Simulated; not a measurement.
# Changed inputs in constrained RPA: WS2 (1T sheet)

Wanted: the sensitivity and cost of U and J for WS2 (1T sheet).

Method: constrained RPA on PBE, plane waves, PAW.

This is a report of a sequence of runs, with most program output left out.

### 1. Starting point

The cell holds 3 atoms: 1 W and 2 S. Its edges and angles: a = 3.205 Å, b = 3.205 Å, c = 29.617 Å, α = 90.0°, β = 90.0°, γ = 120.0°. Vacuum lies along c.

As a file:

```cif
data_structure
_symmetry_space_group_name_H-M 'P 1'
_symmetry_Int_Tables_number 1
_cell_length_a 3.2051
_cell_length_b 3.2051
_cell_length_c 29.6172
_cell_angle_alpha 90.000
_cell_angle_beta 90.000
_cell_angle_gamma 120.000
_cell_volume 263.49
loop_
_atom_site_label
_atom_site_type_symbol
_atom_site_fract_x
_atom_site_fract_y
_atom_site_fract_z
_atom_site_occupancy
W1 W 0.00000 0.00000 0.31922 1
S2 S 0.33333 0.66667 0.37257 1
S3 S 0.66667 0.33333 0.26587 1
```

The structure was relaxed with PBE. The structure was generated from a model, not taken from a measurement. The runs that relaxed it are not among those shown. The program's search for lower electronic states was switched off, so nothing shows that the state found is the lowest. Spin-orbit coupling is left out unless a step names it. The default PAW set here is soft_2. Its files were made with PBE. The Coulomb interaction is cut off across the vacuum.

### 2. Base: W t2g + anion p, bands v7 to c2, 6×6×1 mesh, medium accuracy

Constrained RPA screens the interaction with every transition except those inside the target bands, which a later many-body model would treat itself.

input.yaml

```yaml
crystal:
  lattice:
    - [0.0, 2.26637089, 2.26637089]
    - [2.26637089, -2.26637089, 0.0]
    - [17.09949059, 17.09949059, -17.09949059]
  atoms:
    - { symbol: W, position: [0.0, 0.0, 0.3192165679] }
    - { symbol: S, position: [0.3333333333, 0.6666666667, 0.3725653764] }
    - { symbol: S, position: [0.6666666667, 0.3333333333, 0.2658677593] }
  periodic: [true, true, false]
kpoints:
  mp_grid: { grid: [9, 9, 1] }
hamiltonian:
  xc: pbe
scf:
  occupations: { method: gaussian, width: 0.08 }
  n_extra_bands: 19
  max_iter: 150
  lower_state_search: "off"
output:
  crpa:
    kmesh: [6, 6, 1]
    target_bands: [v7, c2]
    projections:
      - { species: W, l: d, shell: 5, orbitals: [dxz, dyz, dxy] }
      - { species: S, l: p, shell: 3 }
  local_orbitals:
    kmesh: [12, 12, 1]
    orbitals:
      - { species: W, l: d, shell: 5, orbitals: [dxz, dyz, dxy] }
      - { species: S, l: p, shell: 3 }
    window: { bands: [v7, c2] }
    seedname: lo
```

The run is started by

```bash
$ dft run input.yaml --threads 8 --pin off --max-ram 14745MiB --backend cpu --events-out ev --progress --plain --runs-dir out
```

Wall time 1.9 min (8 threads of Arm Neoverse V2, shared host); peak memory 2.4 GiB; 14 min of CPU time.

This step gave:

```yaml
u: 4.431 eV
u_prime_inter_orbital: 3.648 eV
j: 0.3635 eV
bare_v: 12.37 eV
bare_j: 0.4969 eV
stated_bound_on_u: 0.007784 eV
u_over_bare_v: 0.3582
electrons_in_the_window: 14.00
head_of_the_constrained_inverse_dielectric_matrix: 0.6752
least_eigenvalue_of_the_projection_s_overlap: 0.3911
target_functions: 9
bands_in_the_sums: 30
r_m_s_miss_of_the_model_bands: 0.002191 eV
width_of_the_target_bands: 9.853 eV
weight_of_the_projected_orbitals_in_the_window: 0.9383
```

On the W t2g shell, screening brings the on-site interaction from 12.4 eV down to U = 4.43 eV.

### 3. Changed: 9×9×1 mesh

Edit input.yaml of step 2 so:

```diff
@@ -21,3 +21,3 @@
   crpa:
-    kmesh: [6, 6, 1]
+    kmesh: [9, 9, 1]
     target_bands: [v7, c2]
@@ -26,8 +26 @@
       - { species: S, l: p, shell: 3 }
-  local_orbitals:
-    kmesh: [12, 12, 1]
-    orbitals:
-      - { species: W, l: d, shell: 5, orbitals: [dxz, dyz, dxy] }
-      - { species: S, l: p, shell: 3 }
-    window: { bands: [v7, c2] }
-    seedname: lo
```

Run time: 7 min. Hardware: 8 threads; peak memory 2.6 GiB.

This step gave:

- U: 4.430 eV
- U prime (inter-orbital): 3.650 eV
- J: 0.3620 eV
- bare V: 12.32 eV
- bare J: 0.4950 eV
- stated bound on U: 0.007392 eV
- U over bare V: 0.3596
- electrons in the window: 14.00
- head of the constrained inverse dielectric matrix: 0.6998
- least eigenvalue of the projection's overlap: 0.3911
- target functions: 9
- bands in the sums: 30
- width of the target bands: 9.853 eV
- weight of the projected orbitals in the window: 0.9383

On the W t2g shell, screening brings the on-site interaction from 12.3 eV down to U = 4.43 eV.

### 4. Changed: 3×3×1 mesh

Edit input.yaml of step 3 so:

```diff
@@ -21,3 +21,3 @@
   crpa:
-    kmesh: [9, 9, 1]
+    kmesh: [3, 3, 1]
     target_bands: [v7, c2]
```

Elapsed: 19 s, on 8 threads; peak memory 2.3 GiB.

Numbers from this step:

- U: 4.538 eV
- U prime (inter-orbital): 3.773 eV
- J: 0.3514 eV
- bare V: 12.26 eV
- bare J: 0.4829 eV
- stated bound on U: 0.01035 eV
- U over bare V: 0.3700
- electrons in the window: 14
- head of the constrained inverse dielectric matrix: 0.6863
- least eigenvalue of the projection's overlap: 0.3911
- target functions: 9
- bands in the sums: 30
- width of the target bands: 9.853 eV
- weight of the projected orbitals in the window: 0.9383

On the W t2g shell, screening brings the on-site interaction from 12.3 eV down to U = 4.54 eV.

### 5. Changed: sums over states on smooth products

Edit input.yaml of step 4 so:

```diff
@@ -21,3 +21,3 @@
   crpa:
-    kmesh: [3, 3, 1]
+    kmesh: [6, 6, 1]
     target_bands: [v7, c2]
@@ -26 +26,5 @@
       - { species: S, l: p, shell: 3 }
+    accuracy: sum_over_states
+    pair_densities: pseudo
+    n_empty_bands: 26
+    ecut_chi: 136
```

It took 9.7 s on 8 threads; peak memory 0.75 GiB; 66 s of CPU time.

This variant gives U = 4.71 eV against 4.43 eV. It is a finite sum over empty states with no bound on its error and stays out of the table below.

### 6. Changed: sums over states

Edit input.yaml of step 5 so:

```diff
@@ -27,4 +27,3 @@
     accuracy: sum_over_states
-    pair_densities: pseudo
     n_empty_bands: 26
-    ecut_chi: 136
+    ecut_chi: 70
```

Elapsed: 15 s, on 8 threads; peak memory 0.85 GiB.

This variant gives U = 4.56 eV against 4.43 eV. It is a finite sum over empty states with no bound on its error and stays out of the table below.

### 7. Changed: a hybrid parent, which the program doesn't serve

This step: constrained RPA on HSE06, plane waves, PAW.

Edit input.yaml of step 6 so:

```diff
@@ -13,3 +13,3 @@
 hamiltonian:
-  xc: pbe
+  xc: hse06
 scf:
@@ -26,4 +26 @@
       - { species: S, l: p, shell: 3 }
-    accuracy: sum_over_states
-    n_empty_bands: 26
-    ecut_chi: 70
```

Elapsed: 0.02 s, on 8 threads; peak memory 0.033 GiB.

The input was rejected at the start.

The program's message: “Error: output.crpa with hamiltonian.xc: <hybrid> — the cRPA pass is not lent the exchange term, and with exact exchange the velocity is complete only between two filled bands or a filled and an empty …”

The fault put into this input: a hybrid parent, which the program doesn't serve.

### 8. Changed: r2SCAN

This step: constrained RPA on r2SCAN, plane waves, PAW.

Edit input.yaml of step 7 so:

```diff
@@ -13,3 +13,3 @@
 hamiltonian:
-  xc: hse06
+  xc: r2scan
 scf:
```

It took 3.1 min on 8 threads; peak memory 3.2 GiB.

This step gave:

```
U                                                 : 4.647 eV
U prime (inter-orbital)                           : 3.848 eV
J                                                 : 0.3712 eV
bare V                                            : 12.50 eV
bare J                                            : 0.5016 eV
stated bound on U                                 : 0.008323 eV
U over bare V                                     : 0.3717
electrons in the window                           : 14.00
head of the constrained inverse dielectric matrix : 0.6909
least eigenvalue of the projection's overlap      : 0.3955
target functions                                  : 9
bands in the sums                                 : 30
width of the target bands                         : 10.29 eV
weight of the projected orbitals in the window    : 0.9395
```

On the W t2g shell, screening brings the on-site interaction from 12.5 eV down to U = 4.65 eV.

### 9. Changed: LDA

This step: constrained RPA on LDA, plane waves, PAW.

Edit input.yaml of step 8 so:

```diff
@@ -13,3 +13,3 @@
 hamiltonian:
-  xc: r2scan
+  xc: lda
 scf:
```

Elapsed: 1.8 min, on 8 threads; peak memory 2.4 GiB.

This step gave:

| Property | Result |
| --- | --- |
| U | 4.384 eV |
| U prime (inter-orbital) | 3.602 eV |
| J | 0.3637 eV |
| bare V | 12.37 eV |
| bare J | 0.4978 eV |
| stated bound on U | 0.007810 eV |
| U over bare V | 0.3545 |
| electrons in the window | 14.00 |
| head of the constrained inverse dielectric matrix | 0.6696 |
| least eigenvalue of the projection's overlap | 0.3852 |
| target functions | 9 |
| bands in the sums | 30 |
| width of the target bands | 9.800 eV |
| weight of the projected orbitals in the window | 0.9378 |

On the W t2g shell, screening brings the on-site interaction from 12.4 eV down to U = 4.38 eV.

### 10. Side by side

Times are wall times on 8 threads of Arm Neoverse V2, shared host, good to a factor of about two.

| run | bare V (eV) | U (eV) | J (eV) | bound on U (eV) | width (eV) | time |
| --- | --- | --- | --- | --- | --- | --- |
| target window | 12.37 | 4.431 | 0.363 | 0.0078 | 9.85 | 1.9 min |
| 9×9×1 mesh | 12.32 | 4.430 | 0.362 | 0.0074 | 9.85 | 7 min |
| 3×3×1 mesh | 12.26 | 4.538 | 0.351 | 0.0104 | 9.85 | 19 s |
| r2SCAN | 12.50 | 4.647 | 0.371 | 0.0083 | 10.29 | 3.1 min |
| LDA | 12.37 | 4.384 | 0.364 | 0.0078 | 9.80 | 1.8 min |

### 11. Summary of results

```json
{
 "target window": "U 4.43 eV, J 0.36 eV",
 "9×9×1 mesh": "U 4.43 eV, J 0.36 eV",
 "3×3×1 mesh": "U 4.54 eV, J 0.35 eV",
 "r2SCAN": "U 4.65 eV, J 0.37 eV",
 "LDA": "U 4.38 eV, J 0.36 eV"
}
```

In words: 9×9×1 mesh moves U by −0.001 eV (within the solver's bounds, for the mean over orbitals) at 3.7 times the time. 3×3×1 mesh moves U by +0.11 eV at 0.17 times the time. r2SCAN moves U by +0.22 eV. LDA moves U by −0.05 eV. The printed bound covers the solver alone, not the mesh. The parent state is non-magnetic and the interaction static (zero frequency); U depends on the window and the orbitals, so it belongs to this model alone. Spin-orbit coupling, which is strong for atoms this heavy, is left out. A window that holds the anion p bands defines a model with explicit ligands; its U belongs to that model and is not the U of DFT+U.

[Paths, hosts, dates, memory and timing lines, banners, echoed tables and standing remarks are left out of the program output.]

[Logs are printed without paths, hosts, clocks, repeated set-up lines and the standing remarks that a program may print on its own settings, such as how far it seeks lower states.]

[Runs of the session that timed out or met a known fault of the program may be left out.]

[Hosts, paths, dates, database ids (printed as entryN), source tags and the programs' standing remarks are cut or masked in the printed files.]
